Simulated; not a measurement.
# SrGeAu in the AlB2 type: electron–phonon coupling and resistivity

How good a conductor is SrGeAu in the AlB2 type when only phonons scatter, and how much computing does the answer need?

Method: DFT PBEsol, scalar-relativistic, plane waves, PAW; PAW set soft_1.

The structure was built from a prototype and need not be the compound's stable phase.

### Step 1. Set-up

It takes space group P-6m2 (No. 187, hexagonal). The conventional cell has a = 4.722 Å, b = 4.722 Å, c = 4.959 Å, α = 90.00°, β = 90.00°, γ = 120.00°. Nearest to Sr lie 6 Ge at 3.69 Å and 6 Au at 3.69 Å. Ge has 3 Au at 2.73 Å and 6 Sr at 3.69 Å nearest. Au has 3 Ge at 2.73 Å and 6 Sr at 3.69 Å nearest. Farther neighbours are not listed.

### Step 2. Rough relaxation

The start is far from rest, so a relaxation with loose thresholds does the first part.

Input file input.yaml:

```yaml
crystal:
  lattice:
    - [4.72245, 0.0, 0.0]
    - [-2.36122, 4.08976, 0.0]
    - [0.0, 0.0, 4.95857]
  atoms:
    - { symbol: Sr, position: [0.0, 0.0, 0.0] }
    - { symbol: Ge, position: [0.33333333, 0.66666667, 0.5] }
    - { symbol: Au, position: [0.66666667, 0.33333333, 0.5] }
kpoints:
  mp_grid: { grid: [6, 6, 4] }
hamiltonian:
  xc: pbesol
  pseudopotentials: { kind: paw, paw: { folder: soft_1 }, xc_functional: pbe }
scf:
  occupations: { method: gaussian, width: 0.1 }
output:
  forces: true
  stress: true
  eigenvalues: true
relax:
  adjacent_minimum: "off"
  f_tol: 0.05
  max_steps: 80
  cell: { stress_tol: 0.5 }
```

Started as:

```sh
dft run input.yaml --threads 4 --pin off --max-ram 12288MiB --backend cpu --events-out ev --progress --plain --runs-dir out
```

Numbers of over 12 decimals in the logs are rounded to 6 here.

The program printed:

```text
The last accepted step is kept in <dir> (removed where the run ends without a failure and the disk answers)
Engine: dft, aarch64-unknown-linux-gnu
Pseudopotentials: kind: paw
Pseudopotential: Sr, paw, valence charge 10, recommended cutoff 420 eV (normal), soft_1/Sr.paw
Pseudopotential: Ge, paw, valence charge 14, recommended cutoff 420 eV (normal), soft_1/Ge.paw
Pseudopotential: Au, paw, valence charge 19, recommended cutoff 420 eV (normal), soft_1/Au.paw
Functional definition: PBEsol
  exchange = pbesol_x
  correlation = pbesol_c
Crystal: 3 atoms, lattice volume = 95.768 Å³
Basis set: ecut = 420 eV, 1883 PW (Γ), exchange–correlation on 64×64×72 points (8 copies of the dense FFT grid, shifted against one another)
Bands: 26, of which v1, the nominal top of the filled ones, is band 22 counted from 1 (21 counted from 0)
Symmetry: 12 space group operations
Space group: P-6m2 (ITA 187), of the structure as read, at distance tolerance 4.6e-5 Å
k-points: 21 of 144 (time reversal used)
Non-local potential: Sr, projectors of the file, l = 0: 3, l = 1: 2, l = 2: 2
Non-local potential: Ge, projectors of the file, l = 0: 2, l = 1: 2, l = 2: 3, l = 3: 1
Non-local potential: Au, projectors of the file, l = 0: 3, l = 1: 2, l = 2: 2, l = 3: 1
PAW form: soft (Blöchl's): semilocal exchange-correlation on the pseudo side does not see the compensation charge
PAW frozen core: Sr, regenerated for the run's functional, and the local potential with it (the file was generated under x = pbe(κ = 0.804, μ = 0.219515), c = pbe(β = 0.066725))
PAW frozen core: Ge, regenerated for the run's functional, and the local potential with it (the file was generated under x = pbe(κ = 0.804, μ = 0.219515), c = pbe(β = 0.066725))
PAW frozen core: Au, regenerated for the run's functional, and the local potential with it (the file was generated under x = pbe(κ = 0.804, μ = 0.219515), c = pbe(β = 0.066725))
PAW one-centre angular grid: Sr, 110 points (default); XC on 64 Gauss nodes
PAW one-centre angular grid: Ge, 590 points (default); XC on 64 Gauss nodes
PAW one-centre angular grid: Au, 590 points (default); XC on 64 Gauss nodes
Initial density: superposition of atomic densities (chi_scale 0.1, normalization cell, long waves kept (reshape's long-wave potential 0.00 eV rms))
Initial wavefunctions: pseudopotential atomic-orbital guess
Functional: x = pbesol(κ = 0.804, μ = 0.123457), c = pbesol(β = 0.046)
SCF iter   1: F=—  HF=-20765.362364 eV  |F-HF|=—  |Δ(HF+E_count)|=         —  Δρ=2.00e-1  dr2=8.26e1  ethr=3.10e-3  ⟨swp⟩=8.3  Hψ=2995  notcnv=0
preconditioner: auto → Kerker (q_TF=auto, 2.387 Å⁻¹)  [metal: Δε(μ)=0.080 eV  Ē_g=3.994 eV  σ=0.100 eV  W_gap=0.39  n_scr=20 (ndim 8)  ℏωp=15.6 eV  f_vac=0.000  D(μ)=5.84/eV (n_scr^D=58)]
SCF iter   2: F=—  HF=-20758.691192 eV  |F-HF|=—  |Δ(HF+E_count)|=    6.67e0  Δρ=8.94e-2  dr2=1.72e1  ethr=3.10e-3  ⟨swp⟩=3.1  Hψ=1311  notcnv=0  defer=2
SCF iter   3: F=—  HF=-20756.477773 eV  |F-HF|=—  |Δ(HF+E_count)|=    2.21e0  Δρ=2.90e-2  dr2=2.39e0  ethr=3.10e-3  ⟨swp⟩=3.0  Hψ=1015  notcnv=0  defer=8
SCF iter   4: F=—  HF=-20755.982812 eV  |F-HF|=—  |Δ(HF+E_count)|=   4.95e-1  Δρ=8.74e-3  dr2=2.48e-1  ethr=3.10e-3  ⟨swp⟩=2.9  Hψ=904  notcnv=0  defer=8
SCF iter   5: F=—  HF=-20755.939030 eV  |F-HF|=—  |Δ(HF+E_count)|=   4.38e-2  Δρ=4.32e-3  dr2=6.09e-2  ethr=5.77e-4  ⟨swp⟩=2.3  Hψ=1033  notcnv=0  defer=8
SCF iter   6: F=—  HF=-20755.923769 eV  |F-HF|=—  |Δ(HF+E_count)|=   1.53e-2  Δρ=2.61e-3  dr2=2.37e-2  ethr=1.42e-4  ⟨swp⟩=2.0  Hψ=717  notcnv=0  defer=8
SCF iter   7: F=—  HF=-20755.917925 eV  |F-HF|=—  |Δ(HF+E_count)|=   5.84e-3  Δρ=6.73e-4  dr2=1.08e-3  ethr=5.51e-5  ⟨swp⟩=2.0  Hψ=686  notcnv=0  defer=8
SCF iter   8: F=—  HF=-20755.917823 eV  |F-HF|=—  |Δ(HF+E_count)|=   1.02e-4  Δρ=1.99e-4  dr2=9.87e-5  ethr=2.52e-6  ⟨swp⟩=2.2  Hψ=794  notcnv=0  defer=8
SCF iter   9: F=—  HF=-20755.917805 eV  |F-HF|=—  |Δ(HF+E_count)|=   1.82e-5  Δρ=4.75e-5  dr2=5.28e-6  ethr=2.30e-7  ⟨swp⟩=2.0  Hψ=693  notcnv=0  defer=8
SCF iter  10: F=—  HF=-20755.917804 eV  |F-HF|=—  |Δ(HF+E_count)|=   4.85e-7  Δρ=2.37e-5  dr2=1.62e-6  ethr=1.23e-8  ⟨swp⟩=2.0  Hψ=718  notcnv=0  defer=8
SCF iter  11: F=—  HF=-20755.917804 eV  |F-HF|=—  |Δ(HF+E_count)|=   2.59e-7  Δρ=6.99e-6  dr2=1.05e-7  ethr=3.77e-9  ⟨swp⟩=2.2  Hψ=714  notcnv=0  defer=8
SCF iter  12: F=-20755.917804 eV  HF=-20755.917804 eV  |F-HF|=4.00e-10  |Δ(HF+E_count)|=   9.64e-9  Δρ=2.13e-6  dr2=7.84e-9  ethr=2.33e-10  ⟨swp⟩=10.1  Hψ=2801  notcnv=0
SCF 1 converged in 12 iterations: F = -20755.917804 eV  dr2 = 7.84e-9
  greatest PAW one-centre occupation: 1.000 electrons in one spin orbital (limit 2), on the Au atom at site 2 (counted from 0), in its partial waves of l = 0
relax step   1: F+E_penalty+E_count = -20755.91780381 eV  Δ(F+E_penalty+E_count) = +0.000e0 eV  max|allowed force component| = 2.899e-16 eV/Å  Δτ_max = 0.0000 Å  P = -8.742 GPa  Ω = 95.768 Å³  (12 SCF iters, dr2 threshold 1.00e-7 eV, accepted)
Crystal: 3 atoms, lattice volume = 82.691 Å³
Basis set: ecut = 420 eV, 1629 PW (Γ), exchange–correlation on 64×64×72 points (8 copies of the dense FFT grid, shifted against one another)
Initial density: handed on by an earlier stage of this run
Initial wavefunctions: those handed on with the density
iter 1 solved again at ethr=1.78e-3 eV; its pass at ethr=3.10e-3 eV (dr2=7.65e-1 eV) is discarded
SCF iter   1: F=—  HF=-20756.683337 eV  |F-HF|=—  |Δ(HF+E_count)|=         —  Δρ=2.07e-2  dr2=7.69e-1  ethr=1.78e-3  ⟨swp⟩=1.0  Hψ=3384  notcnv=0
preconditioner: auto → Kerker (q_TF=auto, 2.447 Å⁻¹)  [metal: Δε(μ)=0.025 eV  Ē_g=10.324 eV  σ=0.100 eV  W_gap=0.14  n_scr=20 (ndim 8)  ℏωp=19.6 eV  f_vac=0.000  D(μ)=2.91/eV (n_scr^D=20)]
SCF iter   2: F=—  HF=-20756.528667 eV  |F-HF|=—  |Δ(HF+E_count)|=   1.55e-1  Δρ=6.85e-3  dr2=8.43e-2  ethr=1.78e-3  ⟨swp⟩=2.1  Hψ=786  notcnv=0
SCF iter   3: F=—  HF=-20756.508729 eV  |F-HF|=—  |Δ(HF+E_count)|=   1.99e-2  Δρ=3.46e-3  dr2=2.14e-2  ethr=1.96e-4  ⟨swp⟩=1.0  Hψ=714  notcnv=0
SCF iter   4: F=—  HF=-20756.501653 eV  |F-HF|=—  |Δ(HF+E_count)|=   7.08e-3  Δρ=1.06e-3  dr2=1.70e-3  ethr=4.97e-5  ⟨swp⟩=3.1  Hψ=1029  notcnv=0
SCF iter   5: F=—  HF=-20756.501079 eV  |F-HF|=—  |Δ(HF+E_count)|=   5.74e-4  Δρ=4.96e-4  dr2=3.37e-4  ethr=3.95e-6  ⟨swp⟩=2.0  Hψ=881  notcnv=0
SCF iter   6: F=—  HF=-20756.500902 eV  |F-HF|=—  |Δ(HF+E_count)|=   1.76e-4  Δρ=1.99e-4  dr2=2.73e-5  ethr=7.85e-7  ⟨swp⟩=2.0  Hψ=880  notcnv=0
SCF iter   7: F=—  HF=-20756.500901 eV  |F-HF|=—  |Δ(HF+E_count)|=   1.31e-6  Δρ=4.87e-5  dr2=2.76e-6  ethr=6.35e-8  ⟨swp⟩=3.0  Hψ=1030  notcnv=0  defer=1
[...]
iter 1 solved again at ethr=7.62e-4 eV; its pass at ethr=3.10e-3 eV (dr2=3.28e-1 eV) is discarded
SCF iter   1: F=—  HF=-20756.737371 eV  |F-HF|=—  |Δ(HF+E_count)|=         —  Δρ=1.45e-2  dr2=3.34e-1  ethr=7.62e-4  ⟨swp⟩=1.0  Hψ=3080  notcnv=0
preconditioner: auto → Resta (q_TF=auto, 2.489 Å⁻¹)  ε∞=3.5  [insulator: Δε(μ)=0.112 eV  Ē_g=15.776 eV  σ=0.100 eV  W_gap=0.56  n_scr=20 (ndim 8)  ℏωp=24.7 eV  f_vac=0.000  D(μ)=1.89/eV (n_scr^D=8)  ε∞_Penn≈3.5]
SCF iter   2: F=—  HF=-20756.658225 eV  |F-HF|=—  |Δ(HF+E_count)|=   7.91e-2  Δρ=5.46e-3  dr2=1.59e-2  ethr=7.62e-4  ⟨swp⟩=2.3  Hψ=804  notcnv=0
SCF iter   3: F=—  HF=-20756.653844 eV  |F-HF|=—  |Δ(HF+E_count)|=   4.38e-3  Δρ=2.35e-3  dr2=4.43e-3  ethr=3.69e-5  ⟨swp⟩=2.1  Hψ=1070  notcnv=0
SCF iter   4: F=—  HF=-20756.652283 eV  |F-HF|=—  |Δ(HF+E_count)|=   1.56e-3  Δρ=5.70e-4  dr2=3.19e-4  ethr=1.03e-5  ⟨swp⟩=2.8  Hψ=951  notcnv=0
SCF iter   5: F=—  HF=-20756.652158 eV  |F-HF|=—  |Δ(HF+E_count)|=   1.25e-4  Δρ=1.49e-4  dr2=2.20e-5  ethr=7.43e-7  ⟨swp⟩=2.0  Hψ=893  notcnv=0  defer=1
SCF iter   6: F=—  HF=-20756.652139 eV  |F-HF|=—  |Δ(HF+E_count)|=   1.82e-5  Δρ=4.35e-5  dr2=1.38e-6  ethr=5.12e-8  ⟨swp⟩=2.0  Hψ=877  notcnv=0  defer=1
SCF iter   7: F=-20756.652140 eV  HF=-20756.652140 eV  |F-HF|=1.29e-8  |Δ(HF+E_count)|=   3.86e-7  Δρ=8.07e-6  dr2=5.53e-8  ethr=6.98e-10  ⟨swp⟩=8.6  Hψ=2753  notcnv=0
SCF 3 converged in 7 iterations: F = -20756.652140 eV  dr2 = 5.53e-8
relax step   3: F+E_penalty+E_count = -20756.65213983 eV  Δ(F+E_penalty+E_count) = -1.512e-1 eV  max|allowed force component| = 1.002e-16 eV/Å  Δτ_max = 0.0000 Å  P = +0.226 GPa  Ω = 74.532 Å³  energy of the carried Pulay correction = +2.024e-3 eV  (7 SCF iters, dr2 threshold 3.00e-7 eV, accepted)
[...]
relax step   4: F+E_penalty+E_count = -20756.71333904 eV  Δ(F+E_penalty+E_count) = -6.120e-2 eV  max|allowed force component| = 2.452e-16 eV/Å  Δτ_max = 0.0000 Å  P = +0.812 GPa  Ω = 72.129 Å³  energy of the carried Pulay correction = +2.270e-3 eV  (6 SCF iters, dr2 threshold 3.00e-7 eV, accepted)
[...]
relax step   5: F+E_penalty+E_count = -20756.71038483 eV  Δ(F+E_penalty+E_count) = +2.954e-3 eV  max|allowed force component| = 6.785e-17 eV/Å  Δτ_max = 0.0000 Å  P = +0.134 GPa  Ω = 71.358 Å³  energy of the carried Pulay correction = +2.341e-3 eV  (5 SCF iters, dr2 threshold 3.00e-7 eV, rejected (line search))
[...]
relax step   6: F+E_penalty+E_count = -20756.72216505 eV  Δ(F+E_penalty+E_count) = -8.826e-3 eV  max|allowed force component| = 6.438e-17 eV/Å  Δτ_max = 0.0000 Å  P = -0.152 GPa  Ω = 72.509 Å³  energy of the carried Pulay correction = +2.222e-3 eV  (8 SCF iters, accepted)
Basis set: ecut = 420 eV, 1411 PW (Γ), exchange–correlation on 60×60×60 points (8 copies of the dense FFT grid, shifted against one another)
Initial wavefunctions: pseudopotential atomic-orbital guess (no wavefunctions were taken with the density)
iter 1 solved again at ethr=2.69e-6 eV; its pass at ethr=3.10e-3 eV (dr2=1.15e-3 eV) is discarded
SCF iter   1: F=—  HF=-20756.720466 eV  |F-HF|=—  |Δ(HF+E_count)|=         —  Δρ=2.30e-4  dr2=5.40e-6  ethr=2.69e-6  ⟨swp⟩=3.3  Hψ=4248  notcnv=0
eigensolver tolerance schedule: the retry pair's looser diagonalisation over-reported the residual by 212.94 of it (diagonalisation noise at 0.23 of the residual, at the tolerance the schedule requests for it); recorded, not acted on — ethr = c·dr2/N_el stays at c = 1.0e-1
preconditioner: auto → Resta (q_TF=auto, 2.501 Å⁻¹)  ε∞=3.5  [insulator: Δε(μ)=0.184 eV  Ē_g=15.909 eV  σ=0.100 eV  W_gap=0.77  n_scr=20 (ndim 8)  ℏωp=25.1 eV  f_vac=0.000  D(μ)=0.57/eV (n_scr^D=0)  ε∞_Penn≈3.5]
SCF iter   2: F=—  HF=-20756.720473 eV  |F-HF|=—  |Δ(HF+E_count)|=   7.00e-6  Δρ=1.21e-4  dr2=1.76e-6  ethr=1.26e-8  ⟨swp⟩=2.2  Hψ=996  notcnv=0
SCF iter   3: F=—  HF=-20756.720473 eV  |F-HF|=—  |Δ(HF+E_count)|=   8.37e-8  Δρ=3.15e-5  dr2=1.07e-7  ethr=4.10e-9  ⟨swp⟩=3.0  Hψ=952  notcnv=0
SCF iter   4: F=—  HF=-20756.720473 eV  |F-HF|=—  |Δ(HF+E_count)|=   1.46e-7  Δρ=3.17e-6  dr2=4.61e-9  ethr=2.50e-10  ⟨swp⟩=2.0  Hψ=991  notcnv=0
SCF iter   5: F=-20756.720473 eV  HF=-20756.720473 eV  |F-HF|=1.03e-9  |Δ(HF+E_count)|=  4.80e-10  Δρ=1.20e-6  dr2=1.17e-9  ethr=6.98e-12  ⟨swp⟩=6.3  Hψ=2358  notcnv=0
SCF 7 converged in 5 iterations: F = -20756.720473 eV  dr2 = 1.17e-9
relax step   7: F+E_penalty+E_count = -20756.72047340 eV  Δ(F+E_penalty+E_count) = +1.692e-3 eV  max|allowed force component| = 6.438e-17 eV/Å  Δτ_max = 0.0000 Å  P = -0.160 GPa  Ω = 72.509 Å³  stress off target by 1.61e-1 GPa  SCF on the basis re-selected at this cell (its energy is not comparable with the rows above)  (5 SCF iters)
basis re-selected at this cell: Δ(F+E_penalty+E_count) = +1.692e-3 eV, ΔP = -0.008 GPa vs the last step (what re-selecting the basis moved, of the pressure what is left beyond the Pulay correction that the steps carried, after the strain that the cell walked since its last selection, with what the two solves' SCF thresholds leave and, on support functions, any second-order correction that the steps lacked; it is no measure of the basis error at this ecutwfc). The dense FFT grid was sized anew with the basis: this SCF ran on 30×30×30 points, the steps before it on 32×32×36, so part of this shift can come from that change (see relax.cell in the input reference). [rest of the remark cut]
SCF converged after 5 iterations
Free energy (F): -20756.720473 eV
Harris-Foulkes:  -20756.720473 eV  (|F-HF|=1.03e-9)
Internal energy: -20756.717618 eV  (E = F + TS)
E sigma→0 (E₀):  -20756.719046 eV
Entropy (-TS):   -0.002855 eV (-0.952 meV/atom)
Fermi energy:    11.139960 eV
--- Per-component energies (eV) ---
  E_band       = -559.001172
  E_kinetic    = 904.235923
  E_local      = -5499.534312  (includes V_loc(G=0)·N_el)
  E_nonlocal   = 552.186509
  E_hartree    = 2348.872778
  E_xc         = -460.058590
  E_vxc        = -483.023564  (∫ρ·V_xc dr)
  E_paw        = -14201.102758  (= ΣΔE_a)
  E_vpaw       = -730.614612  (= ΣTr[D̂ρ^β])
  E_aug_tail   = 0.001595  (compensation charges beyond the density's cutoff)
  E_ewald      = -4402.680577
  E_core_change = 1.361813  (= ΣΔE_core)
  E_smearing   = -0.002855  (= −TS)
  E_closure    = -0.000000  (closes the sum)
  Σ components = -20756.720473   (vs F -20756.720473, Δ=0.00e0)
--- Forces (eV/Å), atoms counted from 1 ---
  atom   1  Sr     0.00000000     0.00000000     0.00000000
  atom   2  Ge    -0.00000000    -0.00000000    -0.00000000
  atom   3  Au     0.00000000     0.00000000     0.00000000
  max |Σ_I F_I| component: 5.55e-17 eV/Å
--- Stress (GPa, compression-positive) ---
       -0.160835       0.000000       0.000000
        0.000000      -0.160835       0.000000
        0.000000       0.000000      -0.157675
  P = ⅓ Tr σ = -0.1598 GPa (-1.598 kbar)
--- Band table (eV; the first three rows and the last of 21) ---
  k-point 0: bands = [... 18 lower, 6.8945, 11.6236, 11.6656, 11.8114, 11.8114, 13.4638, 16.2267, 16.2267]
  k-point 1: bands = [... 18 lower, 6.8237, 9.5284, 12.1683, 12.3344, 12.3344, 14.7631, 14.7631, 14.8743]
  k-point 2: bands = [... 18 lower, 7.4525, 7.7852, 12.9183, 13.2515, 13.2515, 14.2769, 14.2769, 14.9726]
  k-point 20: bands = [... 18 lower, 7.5090, 7.6153, 9.5536, 10.4103, 11.6923, 15.8868, 16.1584, 16.4565]
--- Relaxed structure (6 steps of the walk, 5 accepted, 1 SCFs on fresh bases) ---
  F+E_penalty+E_count = -20756.72047340 eV   max|allowed force component| = 6.438e-17 eV/Å   (the final SCF, on the basis selected at the relaxed cell)
  cell:  # Å, volume = 72.5094 Å³
    - [4.476013, -2.736109007474603e-6, -1.8296562603868655e-17]
    - [-2.238004, 3.876342, 9.148271615984057e-18]
    - [-1.9211384966008802e-17, 0, 4.179084]
  atoms:
    - { symbol: Sr, position: [0, 0, 0] }
    - { symbol: Ge, position: [0.333333, 0.666667, 0.500000] }
    - { symbol: Au, position: [0.666667, 0.333333, 0.500000] }
```

Run time: 11 s. Hardware: 4 threads of Arm Neoverse V2, shared host; peak memory 0.53 GiB.

Step by step:

```csv
step,energy less that of the first step (eV),largest force component (eV/Å),pressure (GPa),volume (Å³)
1,0.0000,0.0000,-8.74,95.77
2,-0.5831,0.0000,-4.77,82.69
3,-0.7343,0.0000,0.23,74.53
4,-0.7955,0.0000,0.81,72.13
5,-0.7926,0.0000,0.13,71.36
6,-0.8044,0.0000,-0.15,72.51
7*,-0.8027,0.0000,-0.16,72.51
```

Relaxation steps marked * repeat the geometry before them on a plane-wave basis chosen anew for their cell, so energy and pressure can jump there. Relaxation step 5 was tried and not accepted.

The run keeps the 12 symmetry operations that it works with, so distortions that break them were not tested.

```csv
cell as run,before,after,change
a (Å),4.722,4.476,-5.2 %
b (Å),4.722,4.476,-5.2 %
c (Å),4.959,4.179,-15.7 %
volume (Å³/atom),31.92,24.17,-24.3 %
```

Final coordinates:

```xyz
3
Lattice="4.4760 0.0000 0.0000 -2.2380 3.8763 0.0000 0.0000 0.0000 4.1791" Properties=species:S:1:pos:R:3 pbc="T T T"
Sr    0.0000    0.0000    0.0000
Ge    0.0000    2.5842    2.0895
Au    2.2380    1.2921    2.0895
```

This step gave:

* pressure: -0.1598 GPa
* volume per atom: 24.17 Å³/atom
* metallic on mesh: yes
* gap on the k-mesh: 0 eV

The largest force is now zero by symmetry and the largest stress component 0.16 GPa.

### Step 3. Relaxing cell and atoms

Lattice constant and positions set the bands and the force constants, so the cell is relaxed first.

input.yaml, the sections that differ from step 2:

```yaml
crystal:
  lattice:
    - [4.4760125825, -2.7361e-06, 0.0]
    - [-2.2380039217, 3.8763419722, 0.0]
    - [0.0, 0.0, 4.1790835653]
  atoms:
    - { symbol: Sr, position: [0.0, 0.0, 0.0] }
    - { symbol: Ge, position: [0.3333333333, 0.6666666667, 0.5] }
    - { symbol: Au, position: [0.6666666667, 0.3333333333, 0.5] }
kpoints:
  mp_grid: { grid: [9, 9, 8] }
relax:
  adjacent_minimum: "off"
  f_tol: 0.005
  max_steps: 80
  cell: { stress_tol: 0.05 }
# hamiltonian, scf, output: as in step 2
```

The program printed:

```text
[the first part of the log is left out]
  E_paw        = -14201.042762  (= ΣΔE_a)
  E_vpaw       = -730.524649  (= ΣTr[D̂ρ^β])
  E_aug_tail   = 0.001612  (compensation charges beyond the density's cutoff)
  E_ewald      = -4370.379667
  E_core_change = 1.361813  (= ΣΔE_core)
  E_smearing   = -0.005551  (= −TS)
  E_closure    = 0.000000  (closes the sum)
  Σ components = -20756.671593   (vs F -20756.671593, Δ=0.00e0)
[...]
--- Stress (GPa, compression-positive) ---
        0.000298       0.000000       0.000000
       -0.000000       0.000298       0.000000
        0.000000       0.000000      -0.007031
  P = ⅓ Tr σ = -0.0021 GPa (-0.021 kbar)
--- Band table (eV; the first three rows and the last of 60) ---
[...]
--- Relaxed structure (5 steps of the walk, 4 accepted, 1 SCFs on fresh bases) ---
[...]
cell:  # Å, volume = 73.1107 Å³
    - [4.444834, -2.7170515132462833e-6, 0.0]
    - [-2.222415, 3.849341, 0.0]
    - [0.0, 0.0, 4.273061]
  atoms:
    - { symbol: Sr, position: [0, 0, 0.0] }
    - { symbol: Ge, position: [0.333333, 0.666667, 0.500000] }
    - { symbol: Au, position: [0.666667, 0.333333, 0.500000] }
```

Run time: 19 s. Hardware: 4 threads; peak memory 0.56 GiB; 71 s of CPU time.

Step by step:

```csv
step,energy less that of the first step (eV),largest force component (eV/Å),pressure (GPa),volume (Å³)
1,0.0000,0.0000,-0.05,72.51
2,-0.0017,0.0000,0.03,72.64
3,-0.0025,0.0000,-0.20,73.33
4,-0.0024,0.0000,0.29,72.84
5,-0.0027,0.0000,0.00,73.11
6,-0.0028,0.0000,0.00,73.11
```

The log counts 1 steps on a newly chosen plane-wave basis, not all of them marked here; energy and pressure can jump at such steps. Relaxation step 4 was tried and not accepted.

```csv
"conventional cell, symmetrised",before,after,change
a (Å),4.476,4.445,-0.7 %
b (Å),4.476,4.445,-0.7 %
c (Å),4.179,4.273,+2.2 %
volume (Å³/atom),24.17,24.37,+0.8 %
```

Final coordinates:

```cif
data_structure
_symmetry_space_group_name_H-M 'P 1'
_symmetry_Int_Tables_number 1
_cell_length_a 4.4448
_cell_length_b 4.4448
_cell_length_c 4.2731
_cell_angle_alpha 90.000
_cell_angle_beta 90.000
_cell_angle_gamma 120.000
_cell_volume 73.11
loop_
_atom_site_label
_atom_site_type_symbol
_atom_site_fract_x
_atom_site_fract_y
_atom_site_fract_z
_atom_site_occupancy
Sr1 Sr 0.00000 0.00000 0.00000 1
Ge2 Ge 0.33333 0.66667 0.50000 1
Au3 Au 0.66667 0.33333 0.50000 1
```

Numbers from this step:

```yaml
pressure: -0.002145 GPa
volume_per_atom: 24.37 Å³/atom
```

The largest force is now zero by symmetry and the largest stress component 0.0070 GPa.

(Continued in part 2 of 4.)

[Logs are printed without paths, hosts, clocks, repeated set-up lines and the standing remarks that a program may print on its own settings, such as how far it seeks lower states.]

[Hosts, paths, dates, database ids (printed as entryN), source tags and the programs' standing remarks are cut or masked in the printed files.]
